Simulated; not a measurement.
# What MgBiS3 (built on the sites of a database entry of BaBiO3) distorts into

Which phase does MgBiS3 (built on the sites of a database entry of BaBiO3) fall into along its unstable mode, and how much energy does it gain?

Method: DFT RPBE, scalar-relativistic, plane waves, PAW.

The structure was built from a prototype and need not be the compound's stable phase.

## (1) Set-up

Symmetry: Pm-3m, No. 221, cubic system. The conventional cell has a = 5.224 Å, b = 5.224 Å, c = 5.224 Å, α = 90.00°, β = 90.00°, γ = 90.00°. Mg has 12 S at 3.69 Å nearest. Bi has 6 S at 2.61 Å nearest. Nearest to S lie 2 Bi at 2.61 Å. Farther neighbours and most contacts between anions are not listed.

## (2) Response at finite wavevector

The cell comes from relaxations at this level that are not shown. Stability and thermal properties need the whole zone. Linear response on a 2×2×2 q mesh gives force constants as far as a supercell of that size would.

File input.yaml:

```yaml
crystal:
  lattice:
    - [5.2242540258, 0.0, 0.0]
    - [0.0, 5.2242540258, 0.0]
    - [0.0, 0.0, 5.2242540258]
  atoms:
    - { symbol: Mg, position: [0.5, 0.5, 0.5] }
    - { symbol: Bi, position: [0.0, 0.0, 0.0] }
    - { symbol: S, position: [0.0, 0.5, 0.0] }
    - { symbol: S, position: [0.5, 0.0, 0.0] }
    - { symbol: S, position: [0.0, 0.0, 0.5] }
kpoints:
  mp_grid: { grid: [8, 8, 8] }
hamiltonian:
  xc: rpbe
scf:
  occupations: { method: methfessel_paxton, width: 0.2 }
output:
  eigenvalues: true
phonons:
  method: dfpt
  qmesh: [2, 2, 2]
  temperatures: { t_max: 1000, t_step: 50 }
  qpath:
    path:
      - [[0.0, 0.0, 0.0], [0.0, 0.5, 0.0], [0.5, 0.5, 0.0], [0.0, 0.0, 0.0], [0.5, 0.5, 0.5], [0.0, 0.5, 0.0]]
      - [[0.5, 0.5, 0.5], [0.5, 0.5, 0.0]]
    npoints: 10
```

On the command line:

```
> dft run input.yaml --threads 8 --pin off --max-ram 14336MiB --backend cpu --events-out ev --progress --plain --runs-dir out
```

Numbers of over 12 decimals in the logs are rounded to 6 here.

Log:

```text
Engine: dft, x86_64-unknown-linux-gnu
Pseudopotentials: kind: paw
Pseudopotential: Mg, paw, valence charge 10, recommended cutoff 420 eV (normal), Mg.paw
Pseudopotential: Bi, paw, valence charge 15, recommended cutoff 420 eV (normal), Bi.paw
Pseudopotential: S, paw, valence charge 6, recommended cutoff 420 eV (normal), S.paw
Functional definition: RPBE
  parameter kappa = 0.804
  parameter beta = 0.066725
  exchange = rpbe_x(kappa = kappa, mu = beta*pi^2/3)
  correlation = pbe_c(beta = beta)
Crystal: 5 atoms, lattice volume = 142.585 Å³
Basis set: ecut = 420 eV, 2801 PW (Γ), exchange–correlation on 72×72×72 points (8 copies of the dense FFT grid, shifted against one another)
Bands: 27, of which v1, the nominal top of the filled ones, is band 22 counted from 1 (21 counted from 0)
Symmetry: 48 space group operations
k-points: 35 of 512
Non-local potential: Mg, projectors of the file, l = 0: 3, l = 1: 2, l = 2: 1
Non-local potential: Bi, projectors of the file, l = 0: 2, l = 1: 2, l = 2: 2, l = 3: 2
Non-local potential: S, projectors of the file, l = 0: 2, l = 1: 2, l = 2: 2
PAW form: soft (Blöchl's): semilocal exchange-correlation on the pseudo side does not see the compensation charge
PAW frozen core: Mg, regenerated for the run's functional, and the local potential with it (the file was generated under x = pbe(κ = 0.804, μ = 0.219515), c = pbe(β = 0.066725))
PAW frozen core: Bi, regenerated for the run's functional, and the local potential with it (the file was generated under x = pbe(κ = 0.804, μ = 0.219515), c = pbe(β = 0.066725))
PAW frozen core: S, regenerated for the run's functional, and the local potential with it (the file was generated under x = pbe(κ = 0.804, μ = 0.219515), c = pbe(β = 0.066725))
PAW one-centre angular grid: Mg, 110 points (default); XC on 64 Gauss nodes
PAW one-centre angular grid: Bi, 590 points (default); XC on 64 Gauss nodes
PAW one-centre angular grid: S, 110 points (default); XC on 64 Gauss nodes
Initial density: superposition of atomic densities (neutral atoms: chi_scale 0, normalization atom), corrected by the library's trained network
Initial wavefunctions: pseudopotential atomic-orbital guess
Functional: x = rpbe, c = pbe(β = 0.066725)
SCF iter   1: F=—  HF=-17054.264198 eV  |F-HF|=—  |Δ(HF+E_count)|=         —  Δρ=3.57e-3  dr2=6.80e-2  ethr=1.77e-3  ⟨swp⟩=6.4  Hψ=4465  notcnv=0
preconditioner: auto → Kerker (q_TF=auto, 2.234 Å⁻¹)  [metal: Δε(μ)=0.018 eV  Ē_g=8.273 eV  σ=0.200 eV  W_gap=0.07  n_scr=26 (ndim 8)  ℏωp=15.5 eV  f_vac=0.006  D(μ)=3.83/eV (n_scr^D=26)]
SCF iter   2: F=—  HF=-17054.255197 eV  |F-HF|=—  |Δ(HF+E_count)|=   9.00e-3  S|Δr|=    0.00e0  Δρ=2.49e-3  dr2=3.62e-2  ethr=1.58e-4  ⟨swp⟩=1.0  Hψ=1225  notcnv=0  defer=4
SCF iter   3: F=—  HF=-17054.247191 eV  |F-HF|=—  |Δ(HF+E_count)|=   8.01e-3  S|Δr|=    0.00e0  Δρ=6.61e-4  dr2=1.88e-3  ethr=8.41e-5  ⟨swp⟩=2.0  Hψ=1098  notcnv=0  defer=4
SCF iter   4: F=—  HF=-17054.246718 eV  |F-HF|=—  |Δ(HF+E_count)|=   4.74e-4  S|Δr|=    0.00e0  Δρ=2.70e-4  dr2=1.60e-4  ethr=4.38e-6  ⟨swp⟩=2.2  Hψ=1595  notcnv=0  defer=4
SCF iter   5: F=—  HF=-17054.246693 eV  |F-HF|=—  |Δ(HF+E_count)|=   2.43e-5  S|Δr|=    0.00e0  Δρ=7.05e-5  dr2=1.07e-5  ethr=3.71e-7  ⟨swp⟩=2.2  Hψ=1560  notcnv=0  defer=4
SCF iter   6: F=—  HF=-17054.246687 eV  |F-HF|=—  |Δ(HF+E_count)|=   6.16e-6  S|Δr|=    0.00e0  Δρ=2.98e-5  dr2=2.77e-6  ethr=2.50e-8  ⟨swp⟩=2.6  Hψ=1759  notcnv=0  defer=4
SCF iter   7: F=—  HF=-17054.246703 eV  |F-HF|=—  |Δ(HF+E_count)|=   1.61e-5  S|Δr|=    0.00e0  Δρ=7.72e-6  dr2=2.08e-7  ethr=6.43e-9  ⟨swp⟩=2.4  Hψ=1417  notcnv=0  defer=10
SCF iter   8: F=—  HF=-17054.246703 eV  |F-HF|=—  |Δ(HF+E_count)|=   1.85e-7  S|Δr|=    0.00e0  Δρ=2.80e-6  dr2=2.50e-8  ethr=4.83e-10  ⟨swp⟩=2.0  Hψ=1355  notcnv=0  defer=10
SCF iter   9: F=—  HF=-17054.246703 eV  |F-HF|=—  |Δ(HF+E_count)|=   2.64e-8  S|Δr|=    0.00e0  Δρ=8.73e-7  dr2=3.94e-9  ethr=5.82e-11  ⟨swp⟩=2.1  Hψ=1273  notcnv=0  defer=10
SCF iter  10: F=—  HF=-17054.246703 eV  |F-HF|=—  |Δ(HF+E_count)|=   1.63e-9  S|Δr|=    0.00e0  Δρ=2.82e-7  dr2=2.00e-10  ethr=9.17e-12  ⟨swp⟩=2.0  Hψ=1164  notcnv=0  defer=10
SCF iter  11: F=-17054.246703 eV  HF=-17054.246703 eV  |F-HF|=7.28e-12  |Δ(HF+E_count)|=  4.22e-10  S|Δr|=    0.00e0  Δρ=6.24e-8  dr2=9.32e-12  ethr=1.00e-12  ⟨swp⟩=9.5  Hψ=5705  notcnv=0
SCF 1 converged in 11 iterations: F = -17054.246703 eV  dr2 = 9.32e-12
  greatest PAW one-centre occupation: 1.000 electrons in one spin orbital (limit 2), on the Mg atom at site 0 (counted from 0), in its partial waves of l = 0
phonons: the bands overlap, so this run is a metal and interpolates without the dipole-dipole term. If the crystal is really an insulator or semiconductor, its LO-TO splitting is missing
NSCF: frozen V_eff on 35 k-points
NSCF: frozen V_eff on 125 k-points
DFPT response loops at q = (0, 0, 0) (fractional): preconditioner auto → Kerker (q_TF=auto, 2.234 Å⁻¹) (partly filled bands, converged f_vac=0.003); β = 1.00, the filter's whole step (`scf.mixing.beta` (0.50) is not read by the response loops under this deck's `scf.mixing.preconditioner`; to damp them name `kerker` or `kerker_dos`, under which they read `scf.mixing.beta`, and type it under 1.00, their step now; both keys bind the ground state too); Broyden in place of MSR1
NSCF: frozen V_eff on 250 k-points
DFPT response loops at q = (0, 0, -0.5) (fractional): mixed as the last ones told, above
NSCF: frozen V_eff on 250 k-points
DFPT response loops at q = (0, -0.5, -0.5) (fractional): mixed as the last ones told, above
NSCF: frozen V_eff on 250 k-points
DFPT response loops at q = (-0.5, -0.5, -0.5) (fractional): mixed as the last ones told, above
SCF converged after 11 iterations
Stability not checked: this state was not tested for a lower state beside it, because cold or Methfessel-Paxton smearing, or corrected tetrahedra, fill the levels in a way that the test cannot read (fill_not_monotonic; see scf.lower_state_search)
Free energy (F): -17054.246703 eV
Harris-Foulkes:  -17054.246703 eV  (|F-HF|=7.28e-12)
Internal energy: -17054.237570 eV  (E = F + TS)
E sigma→0 (E₀):  -17054.244420 eV
Entropy (-TS):   -0.009133 eV (-1.827 meV/atom)
Fermi energy:    4.631095 eV
--- Per-component energies (eV) ---
  E_band       = -578.438482
  E_kinetic    = 691.296880
  E_local      = -4107.198559  (includes V_loc(G=0)·N_el)
  E_nonlocal   = 743.953650
  E_hartree    = 1432.661360
  E_xc         = -468.279930
  E_vxc        = -437.808162  (∫ρ·V_xc dr)
  E_paw        = -12788.097897  (= ΣΔE_a)
  E_vpaw       = -334.004559  (= ΣTr[D̂ρ^β])
  E_aug_tail   = -0.000426  (compensation charges beyond the density's cutoff)
  E_ewald      = -2558.495293
  E_core_change = -0.077355  (= ΣΔE_core)
  E_smearing   = -0.009133  (= −TS)
  E_closure    = -0.000000  (closes the sum)
  Σ components = -17054.246703   (vs F -17054.246703, Δ=0.00e0)
--- Band table (eV; the first three rows and the last of 35) ---
  k-point 0: bands = [... 18 lower, 3.7167, 3.8471, 3.8471, 3.8471, 4.3013, 10.3506, 10.3506, 10.4770, ... 1 higher]
  k-point 1: bands = [... 18 lower, 3.6744, 3.7968, 3.8206, 3.8206, 4.7603, 9.7230, 10.0644, 10.0644, ... 1 higher]
  k-point 2: bands = [... 18 lower, 3.5141, 3.6815, 3.8177, 3.8177, 5.4357, 8.8637, 9.7686, 9.7686, ... 1 higher]
  k-point 34: bands = [... 18 lower, 4.3775, 4.7918, 4.7918, 4.7918, 6.3789, 6.3789, 6.3789, 6.9061, ... 1 higher]
--- Phonons (Γ-DFPT): 4 representative perturbations + reference (Σ response iterations 12) ---
  ASR residual: 3.257e-5 → 0.000e0 eV/Å²; symmetrization residual: 4.395e-6 eV/Å²
  ASR residual per site (eV/Å²): 2.03e-5 8.40e-7 3.26e-5 3.26e-5 3.26e-5
  Γ frequencies (cm⁻¹): -192.88 -192.88 -192.88 -178.11 -178.11 -178.11 0.00 0.00 0.00 26.49 26.49 26.49 265.80 265.80 265.80
--- Phonons (arbitrary-q DFPT): 4 irreducible q on the 2×2×2 mesh ---
  q = [0.0000, 0.0000, 0.0000] (star 1, of the zone-centre solve; hermiticity 1.17e-6, symmetrization 4.34e-12): -192.88 -192.88 -192.88 -178.11 -178.11 -178.11 0.00 0.00 0.00 26.49 26.49 26.49 265.80 265.80 265.80
  q = [0.0000, 0.0000, -0.5000] (star 3, 9 solved perturbations in 975 linear systems a pass and spin channel, the states on 125 of 512 k-point pairs; hermiticity 5.70e-7, symmetrization 3.78e-8): -183.09 -183.09 -172.37 -127.75 -127.75 -121.72 -105.71 -57.79 -57.79 32.39 32.39 116.66 270.96 270.96 332.58
  q = [0.0000, -0.5000, -0.5000] (star 3, 9 solved perturbations in 975 linear systems a pass and spin channel, the states on 125 of 512 k-point pairs; hermiticity 1.22e-6, symmetrization 2.34e-8): -186.60 -186.60 -171.69 -140.56 -119.41 -119.41 -40.26 4.74 4.74 43.82 123.17 123.17 277.60 320.83 335.97
  q = [-0.5000, -0.5000, -0.5000] (star 1, 4 solved perturbations in 350 linear systems a pass and spin channel, the states on 125 of 512 k-point pairs; hermiticity 9.96e-7, symmetrization 8.62e-8): -191.55 -191.55 -191.55 -172.99 -172.99 -172.99 106.89 106.89 106.89 125.64 125.64 125.64 320.11 320.11 341.03
  sum rule: each row above includes the acoustic sum rule's correction from the zone centre's row sums; it moved no ω² by more than (0.53 cm⁻¹)²
  mesh force constants: q→R imaginary residual 5.23e-18; ASR residual 3.257e-5 → 0.000e0 eV/Å²; symmetrization residual 1.421e-14 eV/Å²
  interpolated dispersion: 62 rows × 15 modes
  density of states and harmonic sums: on the 12×12×12 q-mesh, interpolated from the force constants of a 2×2×2 supercell (no non-analytic term)
  largest difference from the sums on the solved wave vectors: F 1.01e-1 eV, S 1.43e-4 and C_V 2.47e-5 eV/K
  zero-point energy: 0.076269 eV/cell   skipped modes (ω ≤ 0): 634, of them read as no rigid motion or as one in doubt: 631 (7.587e0 modes/cell left out, lowest -192.88 cm⁻¹)   left out of the sums: 5.06e-1 of the cell's modes: C_V's classical limit lies that fraction below 3 k_B per atom; for a crystal, a wire or a layer, F and S can be off by more, and a phonons.interpolated_qmesh denser along its periods is the remedy for the sampling
```

Run time: 86 s. Hardware: 8 threads of Intel Xeon Platinum 8488C (Sapphire Rapids), shared host; peak memory 1.6 GiB; 10 min of CPU time.

In the SCF lines HF is the Harris–Foulkes energy and dr2 the Hartree energy of the density residual, in eV; the loop may stop once dr2 is under the threshold and the program's other checks hold. Hψ counts applications of the Hamiltonian.

This step gave:

```yaml
volume_per_atom: 28.52 Å³
gap_on_the_k_mesh: 0 eV
sum_rule_residual_before_enforcement: 3.26e-5 eV/Å²
lowest_frequency_on_the_path: -192.9 cm⁻¹
point_group: m-3m
highest_frequency_on_the_path_or_at_a_solved_wavevector: 341.0 cm⁻¹
highest_optical_mode_at_the_zone_centre_no_lo_to_term: 265.8 cm⁻¹
lowest_optical_zone_centre_mode: -192.9 cm⁻¹
lowest_mode_on_the_q_mesh_acoustic_modes_at_gamma_apart: -192.9 cm⁻¹
```

Frequencies (cm⁻¹) solved at each irreducible wavevector; negative means imaginary. Frequencies by wavevector, by row:

| q in reciprocal lattice units | star | mode 1 | mode 2 | mode 3 | mode 4 | mode 13 | mode 14 | mode 15 |
| --- | --- | --- | --- | --- | --- | --- | --- | --- |
| 0 0 0 | 1 | -192.9 | -192.9 | -192.9 | -178.1 | 265.8 | 265.8 | 265.8 |
| 0 0 -0.5 | 3 | -183.1 | -183.1 | -172.4 | -127.8 | 271 | 271 | 332.6 |
| 0 -0.5 -0.5 | 3 | -186.6 | -186.6 | -171.7 | -140.6 | 277.6 | 320.8 | 336 |
| -0.5 -0.5 -0.5 | 1 | -191.6 | -191.6 | -191.6 | -173 | 320.1 | 320.1 | 341 |

Interpolated from a 2×2×2 q mesh. Phonon branches along the path, in cm⁻¹:

| point | branch 1 | branch 2 | branch 3 | branch 4 | branch 12 | branch 13 | branch 14 | branch 15 |
| --- | --- | --- | --- | --- | --- | --- | --- | --- |
| Γ | -193 | -193 | -193 | -178 | 26 | 266 | 266 | 266 |
| halfway | -188 | -188 | -175 | -169 | 86 | 268 | 268 | 300 |
| X | -183 | -183 | -172 | -128 | 117 | 271 | 271 | 333 |
| halfway | -188 | -170 | -169 | -169 | 120 | 274 | 299 | 332 |
| M | -187 | -187 | -172 | -141 | 123 | 278 | 321 | 336 |
| halfway | -188 | -178 | -172 | -171 | 90 | 271 | 296 | 304 |
| Γ | -193 | -193 | -193 | -178 | 26 | 266 | 266 | 266 |
| halfway | -186 | -186 | -169 | -150 | 92 | 297 | 297 | 309 |
| R | -192 | -192 | -192 | -173 | 126 | 320 | 320 | 341 |
| halfway | -185 | -177 | -176 | -169 | 122 | 298 | 303 | 331 |
| X | -183 | -183 | -172 | -128 | 117 | 271 | 271 | 333 |
| jump to R | -192 | -192 | -192 | -173 | 126 | 320 | 320 | 341 |
| halfway | -188 | -188 | -172 | -172 | 125 | 301 | 320 | 336 |
| M | -187 | -187 | -172 | -141 | 123 | 278 | 321 | 336 |

Symmetry leaves 4 wavevectors to solve. The lowest mode among them, the acoustic zeros apart, lies at Γ and is imaginary, 192.9i cm⁻¹, so the energy falls along it.

## (3) The mode frozen in, largest atomic shift 0 Å

The mode followed lies at q = (-0.5, -0.5, -0.5) with frequency 191.5i cm⁻¹ and is 3-fold degenerate, one of the unstable modes though not the softest. At small amplitude the distorted cell has space group no. 139 by a symmetry search on the positions. The undistorted cell that holds it gives the zero of energy on the same k mesh.

System of this step: MgBiS3 (built on the sites of a database entry of BaBiO3). It takes space group Pm-3m (No. 221, cubic). Conventional cell: a = 5.224 Å, b = 5.224 Å, c = 5.224 Å, α = 90.00°, β = 90.00°, γ = 90.00°. Mg has 12 S at 3.69 Å nearest. Nearest to Bi lie 6 S at 2.61 Å. Nearest to S lie 2 Bi at 2.61 Å. Farther neighbours and most contacts between anions are not listed.

File input.yaml:

```yaml
crystal:
  lattice:
    - [5.2242540258, 5.2242540258, 0.0]
    - [5.2242540258, 0.0, 5.2242540258]
    - [5.2242540258, 0.0, -5.2242540258]
  atoms:
    - { symbol: Mg, position: [0.5, 0.25, 0.75] }
    - { symbol: Mg, position: [0.5, 0.75, 0.25] }
    - { symbol: Bi, position: [0.0, 0.0, 0.0] }
    - { symbol: Bi, position: [0.0, 0.5, 0.5] }
    - { symbol: S, position: [0.5, 0.75, 0.75] }
    - { symbol: S, position: [0.5, 0.25, 0.25] }
    - { symbol: S, position: [0.0, 0.25, 0.25] }
    - { symbol: S, position: [0.0, 0.75, 0.75] }
    - { symbol: S, position: [0.0, 0.75, 0.25] }
    - { symbol: S, position: [0.0, 0.25, 0.75] }
kpoints:
  mp_grid: { grid: [8, 8, 8] }
hamiltonian:
  xc: rpbe
scf:
  occupations: { method: methfessel_paxton, width: 0.2 }
output:
  forces: true
  stress: true
  eigenvalues: true
```

Log:

```text
[...]
Crystal: 10 atoms, lattice volume = 285.169 Å³
Basis set: ecut = 420 eV, 5601 PW (Γ), exchange–correlation on 100×100×100 points (8 copies of the dense FFT grid, shifted against one another)
Bands: 53, of which v1, the nominal top of the filled ones, is band 43 counted from 1 (42 counted from 0)
Symmetry: 96 space group operations
[...]
k-points: 29 of 512
[...]
k-point 0: bands = [... 39 lower, 3.8488, 4.2984, 4.3739, 4.7938, 4.7938, 4.7938, 6.3837, 6.3837, ... 6 higher]
  k-point 1: bands = [... 39 lower, 3.8788, 4.5143, 4.6624, 4.6875, 4.6875, 4.7498, 5.6746, 6.7846, ... 6 higher]
  k-point 2: bands = [... 39 lower, 3.9664, 4.5208, 4.5208, 4.6293, 4.6590, 4.9834, 5.2019, 7.6342, ... 6 higher]
  k-point 28: bands = [... 39 lower, 3.6081, 4.2826, 4.2826, 4.8338, 4.8338, 5.7284, 5.7284, 7.6347, ... 6 higher]
[key lines of the parts left out:]
SCF converged after 8 iterations
Free energy (F): -34108.462704 eV
Fermi energy:    4.629351 eV
P = ⅓ Tr σ = 0.0585 GPa (0.585 kbar)
```

Run time: 2.7 s. Hardware: 8 threads; peak memory 1.2 GiB; 19 s of CPU time.

This step gave:

```yaml
pressure: 0.05846 GPa
energy_from_the_undistorted_cell: 0 meV/atom
```

The run ends at a pressure of 0.06 GPa.

## (4) The mode frozen in, largest atomic shift 0.6 Å

The atoms are moved along the unstable eigenvector, the largest shift by 0.6 Å, with the cell fixed.

File input.yaml:

```yaml
crystal:
  lattice:
    - [5.2242540258, 5.2242540258, 0.0]
    - [5.2242540258, 0.0, 5.2242540258]
    - [5.2242540258, 0.0, -5.2242540258]
  atoms:
    - { symbol: Mg, position: [0.5, 0.1925755336, 0.6925755336] }
    - { symbol: Mg, position: [0.5, 0.8074244664, 0.3074244664] }
    - { symbol: Bi, position: [0.0, 0.0, 0.0] }
    - { symbol: Bi, position: [0.0, 0.5, 0.5] }
    - { symbol: S, position: [0.5, 0.7697048294, 0.7302951706] }
    - { symbol: S, position: [0.5, 0.2302951706, 0.2697048294] }
    - { symbol: S, position: [0.0, 0.25, 0.25] }
    - { symbol: S, position: [0.0, 0.75, 0.75] }
    - { symbol: S, position: [-0.0394096588, 0.7697048294, 0.2697048294] }
    - { symbol: S, position: [0.0394096588, 0.2302951706, 0.7302951706] }
kpoints:
  mp_grid: { grid: [8, 8, 8] }
hamiltonian:
  xc: rpbe
scf:
  occupations: { method: methfessel_paxton, width: 0.2 }
output:
  forces: true
  stress: true
  eigenvalues: true
```

Log:

```text
[...]
Crystal: 10 atoms, lattice volume = 285.169 Å³
Basis set: ecut = 420 eV, 5601 PW (Γ), exchange–correlation on 100×100×100 points (8 copies of the dense FFT grid, shifted against one another)
Bands: 53, of which v1, the nominal top of the filled ones, is band 43 counted from 1 (42 counted from 0)
Symmetry: 16 space group operations
[...]
k-points: 59 of 512
[...]
k-point 0: bands = [... 39 lower, 3.9091, 4.6912, 4.7556, 4.7556, 4.7999, 5.1673, 6.3761, 6.3992, ... 6 higher]
  k-point 1: bands = [... 39 lower, 3.8985, 4.5954, 4.6494, 4.7060, 5.0091, 5.2732, 5.6177, 6.7543, ... 6 higher]
  k-point 2: bands = [... 39 lower, 3.9539, 4.4441, 4.4797, 4.5971, 4.7932, 5.3958, 5.6225, 7.5438, ... 6 higher]
  k-point 58: bands = [... 39 lower, 3.5997, 3.6205, 4.6712, 4.7817, 5.3564, 5.8660, 6.1290, 7.0732, ... 6 higher]
[key lines of the parts left out:]
SCF converged after 7 iterations
Free energy (F): -34109.878572 eV
Fermi energy:    4.650087 eV
P = ⅓ Tr σ = 0.4708 GPa (4.708 kbar)
```

It took 4.7 s on 8 threads; peak memory 1.4 GiB; 34 s of CPU time.

This step gave:

```yaml
pressure: 0.4708 GPa
energy_from_the_undistorted_cell: -141.7 meV/atom
```

The energy, extrapolated to zero smearing, is -141.74 meV/atom against the undistorted cell.

The run ends at a pressure of 0.47 GPa, with forces up to 1.6 eV/Å.

## (5) Energy along the mode, all amplitudes (two of the runs are shown above)

An imaginary frequency means negative curvature, so the energy should fall and then rise again as anharmonic terms take over.

Numbers from this step:

```yaml
depth_at_the_lowest_point_sampled: 141.7 meV/atom
largest_atomic_shift_at_that_point: 0.6 Å
```

Table of energy from the parent by largest atomic shift:

| largest atomic shift (Å) | energy from the parent (meV/atom) |
| --- | --- |
| 0.000 | 0 |
| 0.040 | -0.689 |
| 0.080 | -2.75 |
| 0.140 | -8.42 |
| 0.220 | -20.7 |
| 0.320 | -43.3 |
| 0.450 | -83.6 |
| 0.600 | -142 |

Displacement at unit largest shift by atom:

| atom | x (Å) | y (Å) | z (Å) | size |
| --- | --- | --- | --- | --- |
| Mg1 | -1.00 | 0.00 | 0.00 | 1.00 |
| Mg2 | 1.00 | 0.00 | 0.00 | 1.00 |
| Bi3 | 0.00 | 0.00 | 0.00 | 0.00 |
| Bi4 | 0.00 | 0.00 | 0.00 | 0.00 |
| S5 | 0.00 | 0.00 | 0.34 | 0.34 |
| S6 | 0.00 | 0.00 | -0.34 | 0.34 |
| S7 | 0.00 | 0.00 | 0.00 | 0.00 |
| S8 | 0.00 | 0.00 | 0.00 | 0.00 |
| S9 | 0.00 | -0.34 | 0.00 | 0.34 |
| S10 | 0.00 | 0.34 | 0.00 | 0.34 |

The lowest of the steps tried is the last one, at 0.6 Å, 142 meV/atom below the parent; the bottom of the well need not coincide with a step.

(Continued in part 2 of 2.)

[Logs are printed without paths, hosts, clocks, repeated set-up lines and the standing remarks that a program may print on its own settings, such as how far it seeks lower states.]

[Hosts, paths, dates, database ids (printed as entryN), source tags and the programs' standing remarks are cut or masked in the printed files.]
